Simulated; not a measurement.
# Stack of 2H-MoS2 under 2H-WS2, upper layer turned by 180° in a perpendicular field

What dipole does a perpendicular field induce in the stack of 2H-MoS2 under 2H-WS2, upper layer turned by 180°, and does the gap follow? A positive field points along +c.

Main program and level: unnamed code; plane-wave DFT, PBE-D3(BJ), built-in PAW.

## 1. The structure

The cell holds 6 atoms: 4 S, 1 Mo and 1 W. Its edges and angles: a = 3.180 Å, b = 3.180 Å, c = 50.438 Å, α = 90.0°, β = 90.0°, γ = 120.0°. Regions: layer 1: 2H-MoS2, 3 atoms (2 S and 1 Mo); layer 2: 2H-WS2, 3 atoms (2 S and 1 W). Vacuum lies along c.

As a file:

```cif
data_structure
_symmetry_space_group_name_H-M 'P 1'
_symmetry_Int_Tables_number 1
_cell_length_a 3.1800
_cell_length_b 3.1800
_cell_length_c 50.4382
_cell_angle_alpha 90.000
_cell_angle_beta 90.000
_cell_angle_gamma 120.000
_cell_volume 441.72
loop_
_atom_site_label
_atom_site_type_symbol
_atom_site_fract_x
_atom_site_fract_y
_atom_site_fract_z
_atom_site_occupancy
S1 S 0.33333 0.66667 0.40346 1
Mo2 Mo 0.00000 0.00000 0.43581 1
S3 S 0.33333 0.66667 0.46815 1
S4 S 0.00000 0.00000 0.52763 1
W5 W 0.33333 0.66667 0.56208 1
S6 S 0.00000 0.00000 0.59654 1
```

## 2. Relaxation

The starting cell is a guess, so the in-plane lattice and the atoms are relaxed first, with the slab cut off from its images along the normal.

Contents of input.yaml:

```yaml
crystal:
  lattice:
    - [3.18, 0.0, 0.0]
    - [-1.59, 2.753960784, 0.0]
    - [0.0, 0.0, 50.4382179688]
  atoms:
    - { symbol: S, position: [0.3333333333, 0.6666666667, 0.4034638974] }
    - { symbol: Mo, position: [0.0, 0.0, 0.4358064133] }
    - { symbol: S, position: [0.3333333333, 0.6666666667, 0.4681489293] }
    - { symbol: S, position: [0.0, 0.0, 0.5276276365] }
    - { symbol: W, position: [0.3333333333, 0.6666666667, 0.5620818696] }
    - { symbol: S, position: [0.0, 0.0, 0.5965361026] }
  periodic: [true, true, false]
kpoints:
  mp_grid: { grid: [12, 12, 1] }
hamiltonian:
  xc: pbe
  dispersion: d3bj
scf:
  occupations: { method: fermi_dirac, width: 0.05 }
  convergence: { dr2_threshold: 1.0e-09 }
relax:
  f_tol: 0.004
  max_steps: 90
  cell: {}
output:
  write_potential: true
  write_density: true
  volumetric_format: npy
```

On the command line:

```console
> dft run input.yaml --threads 2 --pin off --max-ram 3072MiB --backend cpu --events-out ev --progress --plain --runs-dir out
```

Numbers of over 12 decimals in the logs are rounded to 6 here.

The log of the run:

```text
Warning: relax.cell: scf.convergence.dr2_threshold = 1e-9 eV is looser than the 1.54005194372e-10 eV advised for a relaxation that steers and ends on the stress (1e-10 eV for each atom of the cell: 6, times the square of relax.cell.stress_2d_tol = 0.05 N/m over 19.7 Å (the atoms' height at the walk's start and 5 Å past either face), 2.533e-2 GPa, over a crystal's default 0.05). What an SCF threshold leaves in a stress goes as its square root, and in the free energy as the threshold itself, and one threshold admits the most on a small cell: [figures from the program's tests cut] Set scf.convergence.dr2_threshold to 1.54005194372e-10 eV or tighter. [rest of the remark cut]
Engine: dft, x86_64-unknown-linux-gnu
Pseudopotentials: kind: paw
Pseudopotential: S, paw, valence charge 6, recommended cutoff 420 eV (normal), S.paw
Pseudopotential: Mo, paw, valence charge 14, recommended cutoff 420 eV (normal), Mo.paw
Pseudopotential: W, paw, valence charge 14, recommended cutoff 420 eV (normal), W.paw
Functional definition: PBE
  parameter kappa = 0.804
  parameter beta = 0.066725
  exchange = pbe_x(kappa = kappa, mu = beta*pi^2/3)
  correlation = pbe_c(beta = beta)
Crystal: 6 atoms, lattice volume = 441.718 Å³
Basis set: ecut = 420 eV, 8677 PW (Γ), exchange–correlation on 48×48×720 points (8 copies of the dense FFT grid, shifted against one another)
Bands: 32, of which v1, the nominal top of the filled ones, is band 26 counted from 1 (25 counted from 0)
Symmetry: 6 space group operations
Space group: P3m1 (ITA 156), of the structure as read, at distance tolerance 7.6e-5 Å
k-points: 19 of 144 (time reversal used)
Non-local potential: S, projectors of the file, l = 0: 2, l = 1: 2, l = 2: 2
Non-local potential: Mo, projectors of the file, l = 0: 3, l = 1: 2, l = 2: 2, l = 3: 1
Non-local potential: W, projectors of the file, l = 0: 3, l = 1: 2, l = 2: 2, l = 3: 1
PAW form: soft (Blöchl's): semilocal exchange-correlation on the pseudo side does not see the compensation charge
PAW one-centre angular grid: S, 110 points (default); XC on 64 Gauss nodes
PAW one-centre angular grid: Mo, 590 points (default); XC on 64 Gauss nodes
PAW one-centre angular grid: W, 590 points (default); XC on 64 Gauss nodes
Initial density: superposition of atomic densities (neutral atoms: chi_scale 0, normalization atom), corrected by the library's trained network
Initial wavefunctions: pseudopotential atomic-orbital guess
Functional: x = pbe(κ = 0.804, μ = 0.219515), c = pbe(β = 0.066725)
SCF iter   1: F=—  HF=-18955.787137 eV  |F-HF|=—  |Δ(HF+E_count)|=         —  Δρ=2.82e-3  dr2=1.09e-1  ethr=1.77e-3  ⟨swp⟩=15.2  Hψ=4638  notcnv=0
preconditioner: auto → Resta (q_TF=auto, 1.910 Å⁻¹)  ε∞=3.0  [insulator: Δε(μ)=1.252 eV  Ē_g=7.575 eV  σ=0.050 eV  W_gap=1.00  n_scr=30 (ndim 8)  ℏωp=10.6 eV  f_vac=0.732  D(μ)=0.00/eV (n_scr^D=0)  ε∞_Penn≈3.0  vacuum switching on, ρ_ref=4.2e-3 e/Å³]
SCF iter   2: F=—  HF=-18955.805502 eV  |F-HF|=—  |Δ(HF+E_count)|=   1.84e-2  Δρ=2.55e-3  dr2=2.00e-1  ethr=2.10e-4  ⟨swp⟩=4.3  Hψ=1483  notcnv=0  defer=14
SCF iter   3: F=—  HF=-18955.790109 eV  |F-HF|=—  |Δ(HF+E_count)|=   1.54e-2  Δρ=1.38e-3  dr2=3.60e-3  ethr=2.10e-4  ⟨swp⟩=3.2  Hψ=972  notcnv=0  defer=14
SCF iter   4: F=—  HF=-18955.795144 eV  |F-HF|=—  |Δ(HF+E_count)|=   5.03e-3  Δρ=5.47e-4  dr2=5.25e-3  ethr=6.93e-6  ⟨swp⟩=3.4  Hψ=1521  notcnv=0  defer=14
SCF iter   5: F=—  HF=-18955.794644 eV  |F-HF|=—  |Δ(HF+E_count)|=   5.00e-4  Δρ=1.47e-4  dr2=3.27e-4  ethr=6.93e-6  ⟨swp⟩=2.8  Hψ=966  notcnv=0  defer=12
SCF iter   6: F=—  HF=-18955.794645 eV  |F-HF|=—  |Δ(HF+E_count)|=   1.25e-6  Δρ=7.55e-5  dr2=1.38e-4  ethr=6.28e-7  ⟨swp⟩=3.6  Hψ=1315  notcnv=0  defer=12
SCF iter   7: F=—  HF=-18955.794640 eV  |F-HF|=—  |Δ(HF+E_count)|=   5.75e-6  Δρ=3.48e-5  dr2=2.41e-5  ethr=2.65e-7  ⟨swp⟩=2.5  Hψ=893  notcnv=0  defer=11
SCF iter   8: F=—  HF=-18955.794647 eV  |F-HF|=—  |Δ(HF+E_count)|=   6.89e-6  Δρ=1.71e-5  dr2=4.69e-6  ethr=4.64e-8  ⟨swp⟩=2.6  Hψ=899  notcnv=0  defer=10
SCF iter   9: F=—  HF=-18955.794517 eV  |F-HF|=—  |Δ(HF+E_count)|=   1.29e-4  Δρ=1.08e-5  dr2=1.52e-6  ethr=9.03e-9  ⟨swp⟩=3.3  Hψ=1149  notcnv=0  defer=10
SCF iter  10: F=—  HF=-18955.794517 eV  |F-HF|=—  |Δ(HF+E_count)|=   4.09e-8  Δρ=2.86e-6  dr2=1.08e-7  ethr=2.92e-9  ⟨swp⟩=2.8  Hψ=963  notcnv=0  defer=10
SCF iter  11: F=—  HF=-18955.794517 eV  |F-HF|=—  |Δ(HF+E_count)|=   1.09e-8  Δρ=1.44e-6  dr2=4.25e-8  ethr=2.08e-10  ⟨swp⟩=3.2  Hψ=1248  notcnv=0  defer=10
SCF iter  12: F=—  HF=-18955.794517 eV  |F-HF|=—  |Δ(HF+E_count)|=   1.02e-9  Δρ=7.05e-7  dr2=1.37e-8  ethr=8.18e-11  ⟨swp⟩=2.7  Hψ=925  notcnv=0  defer=10
SCF iter  13: F=-18955.794517 eV  HF=-18955.794517 eV  |F-HF|=4.62e-10  |Δ(HF+E_count)|=  6.80e-10  Δρ=1.65e-7  dr2=3.11e-10  ethr=1.92e-12  ⟨swp⟩=11.9  Hψ=5887  notcnv=0
SCF 1 converged in 13 iterations: F = -18955.794517 eV  dr2 = 3.11e-10
  greatest PAW one-centre occupation: 1.000 electrons in one spin orbital (limit 2), on the W atom at site 4 (counted from 0), in its partial waves of l = 0
relax step   1: F+E_penalty+E_count = -18955.79451716 eV  Δ(F+E_penalty+E_count) = +0.000e0 eV  max|allowed force component| = 2.684e0 eV/Å  Δτ_max = 0.0000 Å  P = -10.292 N/m  Ω = 441.718 Å³  fix = [c, alpha, beta]  reactions: c -0.000 N/m  (13 SCF iters, accepted)
Crystal: 6 atoms, lattice volume = 438.066 Å³
Basis set: ecut = 420 eV, 8485 PW (Γ), exchange–correlation on 48×48×720 points (8 copies of the dense FFT grid, shifted against one another)
Initial density: handed on by an earlier stage of this run
Initial wavefunctions: those handed on with the density
iter 1 solved again at ethr=4.71e-4 eV; its pass at ethr=3.10e-3 eV (dr2=2.45e-1 eV) is discarded
SCF iter   1: F=—  HF=-18956.420420 eV  |F-HF|=—  |Δ(HF+E_count)|=         —  Δρ=6.25e-3  dr2=2.86e-1  ethr=4.71e-4  ⟨swp⟩=2.0  Hψ=5138  notcnv=0
eigensolver tolerance schedule calibrated: the retry pair's looser diagonalisation under-reported the residual by θ = 0.15 (0.18/decade); ethr = c·dr2/N_el runs at the constant in force after the calibration composes with the one it found (an armed cap, an earlier calibration), c = 3.2e-2
preconditioner: auto → Resta (q_TF=auto, 1.913 Å⁻¹)  ε∞=2.7  [insulator: Δε(μ)=1.240 eV  Ē_g=8.056 eV  σ=0.050 eV  W_gap=1.00  n_scr=30 (ndim 8)  ℏωp=10.6 eV  f_vac=0.739  D(μ)=0.00/eV (n_scr^D=0)  ε∞_Penn≈2.7  vacuum switching on, ρ_ref=4.7e-3 e/Å³]
SCF iter   2: F=—  HF=-18956.384488 eV  |F-HF|=—  |Δ(HF+E_count)|=   3.59e-2  Δρ=3.48e-3  dr2=1.09e-1  ethr=1.74e-4  ⟨swp⟩=4.2  Hψ=1510  notcnv=0  defer=1
[...]
SCF iter   5: F=—  HF=-18956.400348 eV  |F-HF|=—  |Δ(HF+E_count)|=   3.68e-4  Δρ=4.67e-4  dr2=2.43e-3  ethr=8.28e-6  ⟨swp⟩=3.8  Hψ=1416  notcnv=0  defer=8
SCF iter   6: F=—  HF=-18956.400253 eV  |F-HF|=—  |Δ(HF+E_count)|=   9.50e-5  Δρ=1.99e-4  dr2=4.79e-4  ethr=4.68e-6  ⟨swp⟩=2.7  Hψ=1074  notcnv=0  defer=8
SCF iter   7: F=—  HF=-18956.400205 eV  |F-HF|=—  |Δ(HF+E_count)|=   4.82e-5  Δρ=9.49e-5  dr2=3.96e-5  ethr=9.21e-7  ⟨swp⟩=3.2  Hψ=1143  notcnv=0  defer=8
SCF iter   8: F=—  HF=-18956.400230 eV  |F-HF|=—  |Δ(HF+E_count)|=   2.56e-5  Δρ=6.64e-5  dr2=3.88e-5  ethr=7.62e-8  ⟨swp⟩=3.6  Hψ=1498  notcnv=0  defer=8
SCF iter   9: F=—  HF=-18956.400223 eV  |F-HF|=—  |Δ(HF+E_count)|=   7.10e-6  Δρ=3.97e-5  dr2=9.02e-6  ethr=7.47e-8  ⟨swp⟩=2.4  Hψ=806  notcnv=0  defer=8
SCF iter  10: F=—  HF=-18956.400224 eV  |F-HF|=—  |Δ(HF+E_count)|=   1.29e-6  Δρ=6.81e-6  dr2=2.34e-7  ethr=1.73e-8  ⟨swp⟩=3.1  Hψ=1177  notcnv=0  defer=8
SCF iter  11: F=—  HF=-18956.400088 eV  |F-HF|=—  |Δ(HF+E_count)|=   1.36e-4  Δρ=1.89e-6  dr2=2.07e-8  ethr=4.50e-10  ⟨swp⟩=3.9  Hψ=1559  notcnv=0  defer=8
SCF iter  12: F=—  HF=-18956.400088 eV  |F-HF|=—  |Δ(HF+E_count)|=   1.98e-8  Δρ=5.75e-7  dr2=3.79e-9  ethr=3.99e-11  ⟨swp⟩=3.7  Hψ=1425  notcnv=0  defer=8
SCF iter  13: F=—  HF=-18956.400088 eV  |F-HF|=—  |Δ(HF+E_count)|=   1.21e-9  Δρ=4.40e-7  dr2=6.19e-9  ethr=1.92e-12  ⟨swp⟩=13.8  Hψ=5714  notcnv=0
SCF iter  14: F=-18956.400088 eV  HF=-18956.400088 eV  |F-HF|=9.46e-11  |Δ(HF+E_count)|=  4.40e-10  Δρ=1.31e-7  dr2=1.29e-10  ethr=1.92e-12  ⟨swp⟩=10.0  Hψ=4767  notcnv=0
SCF 3 converged in 14 iterations: F = -18956.400088 eV  dr2 = 1.29e-10
relax step   3: F+E_penalty+E_count = -18956.40008832 eV  Δ(F+E_penalty+E_count) = -3.617e-2 eV  max|allowed force component| = 1.320e-1 eV/Å  Δτ_max = 0.1926 Å  P = +0.208 N/m  Ω = 433.204 Å³  energy of the carried Pulay correction = +2.657e-4 eV  fix = [c, alpha, beta]  reactions: c +0.000 N/m  (14 SCF iters, accepted)
[...]
relax step   4: F+E_penalty+E_count = -18956.40166883 eV  Δ(F+E_penalty+E_count) = -1.581e-3 eV  max|allowed force component| = 7.451e-3 eV/Å  Δτ_max = 0.0127 Å  P = -0.004 N/m  Ω = 434.667 Å³  energy of the carried Pulay correction = +2.197e-4 eV  fix = [c, alpha, beta]  reactions: c -0.000 N/m  (10 SCF iters, accepted)
[...]
relax step   5: F+E_penalty+E_count = -18956.40167168 eV  Δ(F+E_penalty+E_count) = -2.852e-6 eV  max|allowed force component| = 8.190e-3 eV/Å  Δτ_max = 0.0091 Å  P = -0.013 N/m  Ω = 434.602 Å³  energy of the carried Pulay correction = +2.217e-4 eV  fix = [c, alpha, beta]  reactions: c -0.000 N/m  (10 SCF iters, accepted)
[...]
relax step   6: F+E_penalty+E_count = -18956.40169320 eV  Δ(F+E_penalty+E_count) = -2.152e-5 eV  max|allowed force component| = 8.008e-4 eV/Å  Δτ_max = 0.0040 Å  P = +0.001 N/m  Ω = 434.613 Å³  energy of the carried Pulay correction = +2.214e-4 eV  fix = [c, alpha, beta]  reactions: c +0.000 N/m  (10 SCF iters, accepted)
Initial wavefunctions: pseudopotential atomic-orbital guess (no wavefunctions were taken with the density)
iter 1 solved again at ethr=9.71e-8 eV; its pass at ethr=3.10e-3 eV (dr2=5.05e-5 eV) is discarded
SCF iter   1: F=—  HF=-18956.401542 eV  |F-HF|=—  |Δ(HF+E_count)|=         —  Δρ=1.22e-5  dr2=9.66e-8  ethr=9.71e-8  ⟨swp⟩=7.2  Hψ=8343  notcnv=0
SCF iter   2: F=—  HF=-18956.401452 eV  |F-HF|=—  |Δ(HF+E_count)|=   8.94e-5  Δρ=6.12e-6  dr2=2.81e-8  ethr=1.86e-10  ⟨swp⟩=5.1  Hψ=2082  notcnv=0
SCF iter   3: F=—  HF=-18956.401452 eV  |F-HF|=—  |Δ(HF+E_count)|=   1.83e-8  Δρ=1.95e-6  dr2=5.15e-8  ethr=5.41e-11  ⟨swp⟩=3.0  Hψ=1322  notcnv=0
SCF iter   4: F=—  HF=-18956.401452 eV  |F-HF|=—  |Δ(HF+E_count)|=   4.22e-9  Δρ=4.98e-7  dr2=1.50e-9  ethr=5.41e-11  ⟨swp⟩=2.4  Hψ=915  notcnv=0
SCF iter   5: F=-18956.401452 eV  HF=-18956.401452 eV  |F-HF|=9.82e-11  |Δ(HF+E_count)|=  3.89e-10  Δρ=2.47e-7  dr2=3.00e-10  ethr=1.92e-12  ⟨swp⟩=17.2  Hψ=6055  notcnv=0
SCF 7 converged in 5 iterations: F = -18956.401452 eV  dr2 = 3.00e-10
relax step   7: F+E_penalty+E_count = -18956.40145237 eV  Δ(F+E_penalty+E_count) = +2.408e-4 eV  max|allowed force component| = 8.053e-4 eV/Å  Δτ_max = 0.0000 Å  P = +0.004 N/m  Ω = 434.613 Å³  fix = [c, alpha, beta]  reactions: c +0.000 N/m  stress off target by 4.32e-3 N/m on what of the cell is left free  SCF on the basis re-selected at this cell (its energy is not comparable with the rows above)  (5 SCF iters)
basis re-selected at this cell: Δ(F+E_penalty+E_count) = +2.408e-4 eV, ΔP = +0.003 N/m vs the last step (what re-selecting the basis moved, of the pressure what is left beyond the Pulay correction that the steps carried, after the strain that the cell walked since its last selection, with what the two solves' SCF thresholds leave and, on support functions, any second-order correction that the steps lacked; it is no m [...]
SCF converged after 5 iterations
Free energy (F): -18956.401452 eV
Harris-Foulkes:  -18956.401452 eV  (|F-HF|=9.82e-11)
Internal energy: -18956.401452 eV  (E = F + TS)
E sigma→0 (E₀):  -18956.401452 eV
Entropy (-TS):   -0.000000 eV (-0.000 meV/atom)
Fermi energy:    -4.774385 eV
--- Per-component energies (eV) ---
  E_band       = -1198.662262
  E_kinetic    = 1323.490266
  E_local      = -254801.930982  (includes V_loc(G=0)·N_el)
  E_nonlocal   = 256.551410
  E_hartree    = 126566.199252
  E_xc         = -841.133485
  E_vxc        = -820.666288  (∫ρ·V_xc dr)
  E_paw        = -14164.717286  (= ΣΔE_a)
  E_vpaw       = -288.501919  (= ΣTr[D̂ρ^β])
  E_aug_tail   = -0.000022  (compensation charges beyond the density's cutoff)
  E_ewald      = 122707.373127
  E_disp       = -2.233732  (pairwise vdW)
  E_smearing   = -0.000000  (= −TS)
  E_closure    = -0.000000  (closes the sum)
  Σ components = -18956.401452   (vs F -18956.401452, Δ=0.00e0)
--- Forces (eV/Å), atoms counted from 1 ---
  atom   1  S      0.00000000    -0.00000000    -0.00040717
  atom   2  Mo     0.00000000    -0.00000000     0.00080511
  atom   3  S      0.00000000    -0.00000000     0.00038995
  atom   4  S     -0.00000000     0.00000000    -0.00009284
  atom   5  W      0.00000000    -0.00000000    -0.00046916
  atom   6  S     -0.00000000     0.00000000    -0.00022715
  max |Σ_I F_I| component: 1.26e-6 eV/Å
--- 2D stress c σ (N/m, compression-positive) ---
        0.004317       0.000000       0.000000
        0.000000       0.004317       0.000000
        0.000000       0.000000       0.000000
  P = ½ c Tr σ = 0.0043 N/m
--- Band table (eV; the first three rows and the last of 19) ---
  k-point 0: bands = [... 22 lower, -7.2678, -7.2500, -6.1090, -5.3417, -3.0797, -3.0797, -2.8595, -2.8595, ... 2 higher]
  k-point 1: bands = [... 22 lower, -7.2180, -6.8693, -6.1260, -5.5010, -3.2036, -3.0941, -2.9832, -2.8965, ... 2 higher]
  k-point 2: bands = [... 22 lower, -7.2578, -6.8298, -6.2763, -6.0014, -3.5895, -3.3250, -3.2537, -3.1175, ... 2 higher]
  k-point 18: bands = [... 22 lower, -8.0841, -8.0708, -5.9300, -5.7030, -4.1331, -3.7656, -3.0552, -2.3240, ... 2 higher]
  the weakly bound empty levels are not read free of the cell's end (no_gap_told)
--- Relaxed structure (6 steps of the walk, 6 accepted, 1 SCFs on fresh bases) ---
  F+E_penalty+E_count = -18956.40145237 eV   max|allowed force component| = 8.053e-4 eV/Å   (the final SCF, on the basis selected at the relaxed cell)
  cell:  # Å, volume = 434.6129 Å³
    - [3.154323, -9.502538815618968e-19, 0]
    - [-1.577161, 2.731724, 0]
    - [0, 0, 50.4382179688]
  atoms:
    - { symbol: S, position: [0.333333, 0.666667, 0.407684] }
    - { symbol: Mo, position: [8.625010979550822e-18, -2.775557561562892e-17, 0.438745] }
    - { symbol: S, position: [0.333333, 0.666667, 0.469772] }
    - { symbol: S, position: [8.071219709697871e-19, -2.7755575615628907e-17, 0.527903] }
    - { symbol: W, position: [0.333333, 0.666667, 0.559143] }
    - { symbol: S, position: [-1.795788531258e-17, -2.7755575615628914e-17, 0.590417] }
```

Elapsed: 5.1 min, on 2 threads of Intel Xeon at 2.50GHz (Skylake/Cascade Lake), shared host; peak memory 0.76 GiB.

Step by step:

| step | energy less that of the first step (eV) | largest force component (eV/Å) | volume (Å³) |
| --- | --- | --- | --- |
| 1 | 0.0000 | 2.6843 | 441.72 |
| 2 | -0.5694 | 0.6142 | 438.07 |
| 3 | -0.6056 | 0.1320 | 433.20 |
| 4 | -0.6072 | 0.0075 | 434.67 |
| 5 | -0.6072 | 0.0082 | 434.60 |
| 6 | -0.6072 | 0.0008 | 434.61 |
| 7* | -0.6069 | 0.0008 | 434.61 |

Relaxation steps marked * repeat the geometry before them on a plane-wave basis chosen anew for their cell, so energy and pressure can jump there.

Forces are held to the 6 operations that the run works with; a distortion that breaks them can't arise in this run.

| cell as run | before | after | change |
| --- | --- | --- | --- |
| a (Å) | 3.180 | 3.154 | -0.8 % |
| b (Å) | 3.180 | 3.154 | -0.8 % |

The atoms that moved most (Å, along periodic axes as changes of fractional coordinates times the final cell, across vacuum about the mean position):

| atom | dx | dy | dz | length |
| --- | --- | --- | --- | --- |
| S6 | 0.000 | 0.000 | -0.309 | 0.309 |
| S1 | 0.000 | 0.000 | 0.213 | 0.213 |
| Mo2 | 0.000 | 0.000 | 0.148 | 0.148 |
| W5 | 0.000 | 0.000 | -0.148 | 0.148 |
| S3 | 0.000 | 0.000 | 0.082 | 0.082 |
| S4 | 0.000 | 0.000 | 0.014 | 0.014 |

The relaxed structure:

```xyz
6
Lattice="3.1543 0.0000 0.0000 -1.5772 2.7317 0.0000 0.0000 0.0000 50.4382" Properties=species:S:1:pos:R:3
S     0.0000    1.8211   20.5628
Mo    0.0000    0.0000   22.1295
S     0.0000    1.8211   23.6945
S     0.0000    0.0000   26.6265
W     0.0000    1.8211   28.2022
S     0.0000    0.0000   29.7796
```

The lattice constant a goes from 3.180 to 3.154 Å.

(Continued in part 2 of 2.)

[Logs are printed without paths, hosts, clocks, repeated set-up lines and the standing remarks that a program may print on its own settings, such as how far it seeks lower states.]

[Hosts, paths, dates, database ids (printed as entryN), source tags and the programs' standing remarks are cut or masked in the printed files.]

[Maps of the electrostatic potential energy from the program leave out the sawtooth potential of an applied field or a dipole correction, so their vacuum need not be flat; planar profiles and work functions include it.]
